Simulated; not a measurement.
# C on Ta(110): change of the work function, part 3 of 4

Wanted: Δφ(θ) for C/Ta(110), starting from the hollow site.

Plane-wave DFT, PBE, built-in PAW (set soft_1); PAW set soft_1.

So far, work function, upper face (eV): step 2 (the clean slab) 4.76; step 3 (37 atoms, coverage 0.111 ML, cell 3x3) 4.72.

## (4) The covered slab, k-mesh 6×6×1, coverage 0.25 ML

System of this step: Ta16C (C/Ta(110)). The cell holds 17 atoms: 16 Ta and 1 C. Its edges and angles: a = 5.733 Å, b = 5.733 Å, c = 26.905 Å, α = 90.0°, β = 90.0°, γ = 70.5°. Vacuum lies along c.

Another coverage, to see how the dipoles act on each other as their distance changes.

input.yaml reads:

```yaml
crystal:
  lattice:
    - [4.6810468914, -3.31, 0.0]
    - [4.6810468914, 3.31, 0.0]
    - [0.0, 0.0, 26.9046225242]
  atoms:
    - { symbol: Ta, position: [0.0, 0.0, 0.3345150073] }
    - { symbol: Ta, position: [0.25, 0.25, 0.4215083648] }
    - { symbol: Ta, position: [0.0, 0.0, 0.5086024952] }
    - { symbol: Ta, position: [0.25, 0.25, 0.5922049838] }
    - { symbol: Ta, position: [0.0, 0.5, 0.3345150073] }
    - { symbol: Ta, position: [0.25, 0.75, 0.4215083648] }
    - { symbol: Ta, position: [0.0, 0.5, 0.5086024952] }
    - { symbol: Ta, position: [0.25, 0.75, 0.5922049838] }
    - { symbol: Ta, position: [0.5, 0.0, 0.3345150073] }
    - { symbol: Ta, position: [0.75, 0.25, 0.4215083648] }
    - { symbol: Ta, position: [0.5, 0.0, 0.5086024952] }
    - { symbol: Ta, position: [0.75, 0.25, 0.5922049838] }
    - { symbol: Ta, position: [0.5, 0.5, 0.3345150073] }
    - { symbol: Ta, position: [0.75, 0.75, 0.4215083648] }
    - { symbol: Ta, position: [0.5, 0.5, 0.5086024952] }
    - { symbol: Ta, position: [0.75, 0.75, 0.5922049838] }
    - { symbol: C, position: [0.42, 0.42, 0.6654849927] }
kpoints:
  mp_grid: { grid: [6, 6, 1] }
hamiltonian:
  xc: pbe
  pseudopotentials: { kind: paw, paw: { folder: soft_1 } }
scf:
  occupations: { method: fermi_dirac, width: 0.1 }
  convergence: { dr2_threshold: 1.0e-08 }
efield:
  axis: 3
  dipole_correction: true
  ramp_position: 0.97
  ramp_width: 0.06
relax:
  f_tol: 0.02
  max_steps: 60
  constraints: [{ sites: [0, 1, 4, 5, 8, 9, 12, 13] }]
output:
  dos: { projected: true, e_range: [-8, 4] }
  write_potential: true
  write_density: true
  volumetric_format: npy
  elf: true
```

Command:

```console
dft run input.yaml --threads 4 --pin off --max-ram 16384MiB --backend cpu --events-out ev --progress --plain --runs-dir out
```

Numbers of over 12 decimals in the logs are rounded to 6 here.

The program printed:

```text
[...]
Crystal: 17 atoms, lattice volume = 833.735 Å³
Basis set: ecut = 420 eV, 16293 PW (Γ), exchange–correlation on 80×80×360 points (8 copies of the dense FFT grid, shifted against one another)
Bands: 128, of which v1, the nominal top of the filled ones, is band 106 counted from 1 (105 counted from 0)
Symmetry: 2 space group operations
[...]
k-points: 13 of 36 (time reversal used)
[...]
SCF iter   1: F=—  HF=-159180.489197 eV  |F-HF|=—  |Δ(HF+E_count)|=         —  Δρ=3.86e-2  dr2=1.61e2  ethr=3.10e-3  p=-0.000 e·Å  D=-4.75e-9 V/Å  ΔV_dip=0.00 eV  dr2_dipole=1.09e1  V_vac-E_F(+/−)=7.47/7.47 eV  ⟨swp⟩=9.2  Hψ=8298  notcnv=0
[...]
SCF iter  11: F=-159170.392899 eV  HF=-159170.392899 eV  |F-HF|=3.38e-8  |Δ(HF+E_count)|=   1.48e-7  Δρ=8.24e-7  dr2=9.52e-9  ethr=4.72e-12  p=-0.191 e·Å  D=-4.15e-2 V/Å  ΔV_dip=1.12 eV  dr2_dipole=6.77e-11  V_vac-E_F(+/−)=5.90/4.78 eV  ⟨swp⟩=13.3  Hψ=14174  notcnv=0
SCF 1 converged in 11 iterations: F = -159170.392899 eV  dr2 = 9.52e-9
[...]
relax step   1: F+E_penalty+E_count = -159170.39289906 eV  Δ(F+E_penalty+E_count) = +0.000e0 eV  max|allowed force component| = 4.533e0 eV/Å  Δτ_max = 0.0000 Å  (11 SCF iters, accepted)
[...]
SCF iter  10: F=-159171.776362 eV  HF=-159171.776362 eV  |F-HF|=1.35e-8  |Δ(HF+E_count)|=   3.66e-8  Δρ=2.56e-7  dr2=9.42e-10  ethr=4.72e-12  p=-0.165 e·Å  D=-3.58e-2 V/Å  ΔV_dip=0.96 eV  dr2_dipole=8.26e-11  V_vac-E_F(+/−)=5.74/4.78 eV  ⟨swp⟩=9.4  Hψ=10946  notcnv=0
SCF 2 converged in 10 iterations: F = -159171.776362 eV  dr2 = 9.42e-10
relax step   2: F+E_penalty+E_count = -159171.77636163 eV  Δ(F+E_penalty+E_count) = -1.383e0 eV  max|allowed force component| = 4.770e0 eV/Å  Δτ_max = 0.1950 Å  (10 SCF iters, accepted)
[...]
SCF iter   9: F=-159172.885483 eV  HF=-159172.885483 eV  |F-HF|=2.15e-8  |Δ(HF+E_count)|=   1.25e-7  Δρ=6.58e-7  dr2=6.59e-9  ethr=4.72e-12  p=-0.121 e·Å  D=-2.63e-2 V/Å  ΔV_dip=0.71 eV  dr2_dipole=1.96e-11  V_vac-E_F(+/−)=5.48/4.78 eV  ⟨swp⟩=14.4  Hψ=13541  notcnv=0
SCF 3 converged in 9 iterations: F = -159172.885483 eV  dr2 = 6.59e-9
relax step   3: F+E_penalty+E_count = -159172.88548297 eV  Δ(F+E_penalty+E_count) = -1.109e0 eV  max|allowed force component| = 3.411e0 eV/Å  Δτ_max = 0.1950 Å  (9 SCF iters, accepted)
[... from here on, the SCF cycles and remarks between the steps are left out ...]
relax step   4: F+E_penalty+E_count = -159173.48797562 eV  Δ(F+E_penalty+E_count) = -6.025e-1 eV  max|allowed force component| = 1.279e0 eV/Å  Δτ_max = 0.1949 Å  (9 SCF iters, accepted)
relax step   5: F+E_penalty+E_count = -159173.74437347 eV  Δ(F+E_penalty+E_count) = -2.564e-1 eV  max|allowed force component| = 3.826e-1 eV/Å  Δτ_max = 0.1947 Å  (9 SCF iters, accepted)
relax step   6: F+E_penalty+E_count = -159173.85919941 eV  Δ(F+E_penalty+E_count) = -1.148e-1 eV  max|allowed force component| = 5.619e-1 eV/Å  Δτ_max = 0.1923 Å  (9 SCF iters, accepted)
relax step   7: F+E_penalty+E_count = -159173.98728445 eV  Δ(F+E_penalty+E_count) = -1.281e-1 eV  max|allowed force component| = 6.644e-1 eV/Å  Δτ_max = 0.1996 Å  (10 SCF iters, accepted)
relax step   8: F+E_penalty+E_count = -159174.14374744 eV  Δ(F+E_penalty+E_count) = -1.565e-1 eV  max|allowed force component| = 4.970e-1 eV/Å  Δτ_max = 0.1947 Å  (10 SCF iters, accepted)
relax step   9: F+E_penalty+E_count = -159174.21914829 eV  Δ(F+E_penalty+E_count) = -7.540e-2 eV  max|allowed force component| = 5.395e-1 eV/Å  Δτ_max = 0.1949 Å  (10 SCF iters, accepted)
relax step  10: F+E_penalty+E_count = -159174.31344060 eV  Δ(F+E_penalty+E_count) = -9.429e-2 eV  max|allowed force component| = 3.137e-1 eV/Å  Δτ_max = 0.2000 Å  (9 SCF iters, accepted)
relax step  11: F+E_penalty+E_count = -159174.40251265 eV  Δ(F+E_penalty+E_count) = -8.907e-2 eV  max|allowed force component| = 4.556e-1 eV/Å  Δτ_max = 0.1941 Å  (10 SCF iters, accepted)
relax step  12: F+E_penalty+E_count = -159174.44226830 eV  Δ(F+E_penalty+E_count) = -3.976e-2 eV  max|allowed force component| = 4.005e-1 eV/Å  Δτ_max = 0.1539 Å  (9 SCF iters, accepted)
relax step  13: F+E_penalty+E_count = -159174.44976126 eV  Δ(F+E_penalty+E_count) = -7.493e-3 eV  max|allowed force component| = 2.142e-1 eV/Å  Δτ_max = 0.0524 Å  (9 SCF iters, accepted)
relax step  14: F+E_penalty+E_count = -159174.45749715 eV  Δ(F+E_penalty+E_count) = -7.736e-3 eV  max|allowed force component| = 4.851e-2 eV/Å  Δτ_max = 0.0370 Å  (8 SCF iters, accepted)
SCF iter   1: F=—  HF=-159174.458351 eV  |F-HF|=—  |Δ(HF+E_count)|=         —  Δρ=1.84e-4  dr2=1.01e-3  ethr=5.60e-6  p=0.045 e·Å  D=9.85e-3 V/Å  ΔV_dip=-0.27 eV  dr2_dipole=3.68e-5  V_vac-E_F(+/−)=4.56/4.82 eV  ⟨swp⟩=2.0  Hψ=2598  notcnv=0
[...]
SCF iter   6: F=-159174.457822 eV  HF=-159174.457822 eV  |F-HF|=2.38e-8  |Δ(HF+E_count)|=   1.97e-7  Δρ=6.30e-7  dr2=6.59e-9  ethr=4.72e-12  p=0.045 e·Å  D=9.79e-3 V/Å  ΔV_dip=-0.26 eV  dr2_dipole=4.79e-10  V_vac-E_F(+/−)=4.56/4.82 eV  ⟨swp⟩=9.6  Hψ=13711  notcnv=0
SCF 15 converged in 6 iterations: F = -159174.457822 eV  dr2 = 6.59e-9
relax step  15: F+E_penalty+E_count = -159174.45782197 eV  Δ(F+E_penalty+E_count) = -3.248e-4 eV  max|allowed force component| = 6.090e-3 eV/Å  Δτ_max = 0.0045 Å  (6 SCF iters, accepted)
[...]
SCF converged after 6 iterations
Free energy (F): -159174.457822 eV
[...]
Internal energy: -159173.760182 eV  (E = F + TS)
E sigma→0 (E₀):  -159174.109002 eV
Entropy (-TS):   -0.697640 eV (-41.038 meV/atom)
Fermi energy:    3.610752 eV
Dipole field:    D = 0.009773 V/Å  (p = 0.045029 e·Å, saw-weighted, corrected)
Work function:   Φ+ = 4.5581 eV   Φ− = 4.8211 eV
[...]
--- Forces (eV/Å), atoms counted from 1 ---
  atom   1  Ta    -0.00001159    -0.00000000     0.41408469
  atom   2  Ta     0.12090884     0.00000000    -0.38864956
  atom   3  Ta     0.00102529     0.00000000    -0.00096426
  atom   4  Ta     0.00581791     0.00000000     0.00319760
  atom   5  Ta     0.00000348    -0.00003404     0.40409175
  atom   6  Ta     0.00020568    -0.03800311    -0.43890007
  atom   7  Ta     0.00166493    -0.00181850    -0.00393022
  atom   8  Ta    -0.00128220     0.00439893     0.00290233
  atom   9  Ta     0.00000348     0.00003404     0.40409175
  atom  10  Ta     0.00020568     0.03800311    -0.43890007
  atom  11  Ta     0.00166493     0.00181850    -0.00393022
  atom  12  Ta    -0.00128220    -0.00439893     0.00290233
  atom  13  Ta    -0.00014417     0.00000000     0.43492443
  atom  14  Ta    -0.12064867    -0.00000000    -0.38853250
  atom  15  Ta    -0.00226856     0.00000000    -0.00608956
  atom  16  Ta    -0.00570340    -0.00000000     0.00217761
  atom  17  C     -0.00013955    -0.00000000     0.00154487
  max |Σ_I F_I| component: 2.09e-5 eV/Å
--- Band table (eV; the first three rows and the last of 13) ---
  k-point 0: bands = [... 102 lower, 3.5479, 3.7217, 3.8445, 3.9877, 4.0596, 4.0762, 4.4585, 4.6995, ... 18 higher]
  k-point 1: bands = [... 102 lower, 3.5051, 3.5855, 3.6926, 3.8078, 4.0662, 4.1101, 4.2488, 4.3163, ... 18 higher]
  k-point 2: bands = [... 102 lower, 3.2751, 3.3395, 3.5310, 3.5527, 3.5594, 3.5924, 3.6387, 3.7196, ... 18 higher]
  k-point 12: bands = [... 102 lower, 3.4723, 3.5906, 3.7512, 3.7540, 3.8786, 3.8794, 3.9456, 3.9513, ... 18 higher]
--- Relaxed structure (15 steps of the walk, 15 accepted, 0 SCFs on fresh bases) ---
  F+E_penalty+E_count = -159174.45782197 eV   max|allowed force component| = 6.090e-3 eV/Å
  atoms:
    - { symbol: Ta, position: [0.0, 0.0, 0.334515] }
    - { symbol: Ta, position: [0.250000, 0.250000, 0.4215083648] }
    - { symbol: Ta, position: [1.3480971934868049e-5, 1.3480971934868049e-5, 0.506067] }
    - { symbol: Ta, position: [0.269362, 0.269362, 0.592420] }
    - { symbol: Ta, position: [-2.7755575615628914e-17, 0.5, 0.334515] }
    - { symbol: Ta, position: [0.25, 0.750000, 0.4215083648] }
    - { symbol: Ta, position: [-1.2732392535019788e-5, 0.500026, 0.508136] }
    - { symbol: Ta, position: [0.198630, 0.801510, 0.598890] }
    - { symbol: Ta, position: [0.5, -2.7755575615628914e-17, 0.334515] }
    - { symbol: Ta, position: [0.750000, 0.25, 0.4215083648] }
    - { symbol: Ta, position: [0.500026, -1.2732392535019788e-5, 0.508136] }
    - { symbol: Ta, position: [0.801510, 0.198630, 0.598890] }
    - { symbol: Ta, position: [0.500000, 0.500000, 0.334515] }
    - { symbol: Ta, position: [0.750000, 0.750000, 0.4215083648] }
    - { symbol: Ta, position: [0.500032, 0.500032, 0.511647] }
    - { symbol: Ta, position: [0.730757, 0.730757, 0.592427] }
    - { symbol: C, position: [0.500055, 0.500055, 0.600866] }
```

Elapsed: 12 min, on 4 threads of Arm Neoverse V1, shared host; peak memory 2.9 GiB.

Relaxation path:

```
step  energy less that of the first step (eV)  largest force component (eV/Å)
   1                                   0.0000                          4.5333
   2                                  -1.3835                          4.7699
   3                                  -2.4926                          3.4109
   4                                  -3.0951                          1.2794
   5                                  -3.3515                          0.3826
   6                                  -3.4663                          0.5619
   7                                  -3.5944                          0.6644
   8                                  -3.7508                          0.4970
   9                                  -3.8262                          0.5395
  10                                  -3.9205                          0.3137
  11                                  -4.0096                          0.4556
  12                                  -4.0494                          0.4005
  13                                  -4.0569                          0.2142
  14                                  -4.0646                          0.0485
  15                                  -4.0649                          0.0061
```

Forces are held to the 2 operations that the run works with; a distortion that breaks them can't arise in this run.

The atoms that moved most (Å):

```
atom      dx      dy      dz  length
 C17   0.749   0.000  -1.739   1.893
 Ta8   0.001   0.341   0.180   0.385
Ta12   0.001  -0.341   0.180   0.385
 Ta4   0.181   0.000   0.006   0.181
Ta16  -0.180   0.000   0.006   0.180
Ta15   0.000   0.000   0.082   0.082
 Ta3   0.000   0.000  -0.068   0.068
Ta11   0.000   0.000  -0.013   0.013
```

The relaxed structure:

```xyz
17
Lattice="4.6810 -3.3100 0.0000 4.6810 3.3100 0.0000 0.0000 0.0000 26.9046" Properties=species:S:1:pos:R:3
Ta    0.0000    0.0000    9.0000
Ta    2.3405    0.0000   11.3405
Ta    0.0001    0.0000   13.6155
Ta    2.5218    0.0000   15.9388
Ta    2.3405    1.6550    9.0000
Ta    4.6810    1.6550   11.3405
Ta    2.3406    1.6551   13.6712
Ta    4.6817    1.9955   16.1129
Ta    2.3405   -1.6550    9.0000
Ta    4.6810   -1.6550   11.3405
Ta    2.3406   -1.6551   13.6712
Ta    4.6817   -1.9955   16.1129
Ta    4.6810    0.0000    9.0000
Ta    7.0216    0.0000   11.3405
Ta    4.6813    0.0000   13.7657
Ta    6.8414    0.0000   15.9390
C     4.6816    0.0000   16.1661
```

This step gave:

* energy at zero smearing: -159174.1090 eV
* work function, upper face: 4.558 eV
* work function, lower face: 4.821 eV
* dipole along the normal: 0.04503 e·Å
* step between the vacuum levels: -0.2629 eV

The density of states has structure finer than the step of the table below, so its rows give means over 0.25 eV, whole bins alone (the curve runs from -8 to 1.98 eV). Peaks (eV: height): -2.200: 29.7, -1.440: 31.9, -1.350: 30.5, -1.260: 34.2, -1.110: 37.1, -0.780: 31.8, -0.360: 29.5.

Density of states against energy, zero at the Fermi level; means over each step:

```
energy (eV)  density of states (states/eV a cell)
      -7.50                                     0
      -7.25                                 0.469
      -7.00                                 0.919
      -6.75                                  1.00
      -6.50                                  1.16
      -6.25                                  1.49
      -6.00                                  1.69
      -5.75                                  5.03
      -5.50                                  2.56
      -5.25                                  4.32
      -5.00                                  4.39
      -4.75                                  8.36
      -4.50                                  7.24
      -4.25                                  7.34
      -4.00                                  9.75
      -3.75                                  8.94
      -3.50                                  10.7
      -3.25                                  12.4
      -3.00                                  15.5
      -2.75                                  13.1
      -2.50                                  12.7
      -2.25                                  16.0
      -2.00                                  11.5
      -1.75                                  10.2
      -1.50                                  25.3
      -1.25                                  26.6
      -1.00                                  24.9
      -0.75                                  23.9
      -0.50                                  24.2
      -0.25                                  24.1
       0.00                                  22.5
       0.25                                  17.1
       0.50                                  12.4
       0.75                                  10.6
       1.00                                  10.3
       1.25                                  11.8
       1.50                                  10.3
       1.75                                  10.6
```

Projected DOS per atom over height of the atomic layer and energy from the Fermi level. Layers: Ta4 Ta4 Ta4 Ta4C from below.

Ten even steps from '0' (0.00 states/eV) to '9' (2.00 states/eV), each cell a mean:
```
4223
3223
3122
5324
8545
9665
8776
8975
2233
3345
4442
3542
2322
1222
1123
0012
0001
0000
0000
0000
0000
0000
```
Columns: height of the atomic layer (Å) from 9 to 16.1; rows upwards: energy from the Fermi level (eV) from -7.96 to 1.95.

Electrostatic potential energy in the ca plane at fractional y = 0.500, with atoms of Ta and C within 0.2 Å of it. With pseudopotentials it is smooth inside the atoms' cores, unlike the true potential.

Ten even steps from '0' (-53 eV) to '9' (8 eV), each cell a mean:
```
62001689999985100379999999999999999999999999
75335799999997433589988999999999999999999999
88778999888998877899888899999999999999999999
98889999888999988999988899999999999999999999
88778999888999877889988999999999999999999999
75335799999998533579876799999999999999999999
62001689999986200168831279999999999999999999
61001589999986100158720179999999999999999999
73113689999997311368853589999999999999999999
87556899989998755689988899999999999999999999
98888999888999888899988999999999999999999999
98888999888999888899888899999999999999999999
87556899989998655789988899999999999999999999
73113689999986201479999999999999999999999999
61001589999985000268999999999999999999999999
```
Columns run along c (16.0 Å, from fractional 0.30 to 0.90 of the cell; values clipped at the 3rd and 97th percentile), rows up along a (5.7 Å). Atoms in or near the plane, at fractional coordinates: Ta at (0.33, 0.00), Ta at (0.51, 0.00), Ta at (0.33, 0.50), Ta at (0.51, 0.50), C at (0.60, 0.50).

Valence density in the ca plane at fractional y = 0.500, with atoms of Ta and C within 0.2 Å of it. It is the smooth field of the valence electrons, not physical close to the nuclei.

Ten even steps from '0' (0.0 e/Å³) to '9' (4.5 e/Å³), each cell a mean:
```
16997100000002799510000000000000000000000000
02552000000001354200000000000000000000000000
00110000000000011000000000000000000000000000
00000000000000000000000000000000000000000000
00110000000000011000001000000000000000000000
02553100000000255300112100000000000000000000
16997200000001699710123310000000000000000000
17998200000001799820133310000000000000000000
14885100000001488510123210000000000000000000
01221000000000122100011100000000000000000000
00000000000000000000000000000000000000000000
00000000000000000000000000000000000000000000
01221000000000122100000000000000000000000000
14885100000001588310000000000000000000000000
17998200000003899610000000000000000000000000
```
Columns run along c (16.0 Å, from fractional 0.30 to 0.90 of the cell), rows up along a (5.7 Å). Atoms in or near the plane, at fractional coordinates: Ta at (0.33, 0.00), Ta at (0.51, 0.00), Ta at (0.33, 0.50), Ta at (0.51, 0.50), C at (0.60, 0.50).

ELF in the ca plane at fractional y = 0.500, with atoms of Ta and C within 0.2 Å of it. It is the smooth field of the valence electrons, not physical close to the nuclei.

Ten even steps from '0' (0.00) to '9' (0.78), each cell a mean:
```
49768446545535967834654566542100000000000000
26886356444543688424433455432100000000000000
33443455434554333345322344321000000000000000
44444565334566433465333443210000000000000000
33443455434564333334457765310000000000000000
26886356444642588623799997420000000000000000
49668446545633866943874798521000000000000000
59448546555634944943851598521000000000000000
38887346545643788833888998520000000000000000
23664355434553356424578986310000000000000000
43334565334565333454334554210000000000000000
43334565334565333455322344321000000000000000
23664355434552465335433345431000000000000000
38988346545534889724544456532100000000000000
59438546555536835944665666642100000000000000
```
Columns run along c (16.0 Å, from fractional 0.30 to 0.90 of the cell), rows up along a (5.7 Å). Atoms in or near the plane, at fractional coordinates: Ta at (0.33, 0.00), Ta at (0.51, 0.00), Ta at (0.33, 0.50), Ta at (0.51, 0.50), C at (0.60, 0.50).

The relaxation took 15 steps and lowered the energy by 4.1 eV; the largest force on the free atoms ends at 0.0061 eV/Å.

By hand: a sheet of dipoles makes a step −p/(ε₀A) in the electron's potential. With e/ε₀ = 180.95 V·Å, p = 0.04503 e·Å and A = 30.99 Å², that is −180.95 × (0.04503) / 30.99 = -0.263 eV, and the two vacuum levels of the run differ by -0.263 eV.

The covered face has 4.56 eV, -0.21 eV against the clean one; the bare back face has moved by +0.01 eV, a measure of how thin the slab is. The added atoms end 0.1 Å over the highest substrate atom on average, so this is no overlayer any more.

[end of part 3 of 4]

[Logs are printed without paths, hosts, clocks, repeated set-up lines and the standing remarks that a program may print on its own settings, such as how far it seeks lower states.]

[Hosts, paths, dates, database ids (printed as entryN), source tags and the programs' standing remarks are cut or masked in the printed files.]

[Maps of the electrostatic potential energy from the program leave out the sawtooth potential of an applied field or a dipole correction, so their vacuum need not be flat; planar profiles and work functions include it.]

[The density of states shown here was stored with 400 of the rows of the run's finer table, so its peaks can read low, often by over a quarter, or be missed, and its means over a window can be off by a tenth or more.]
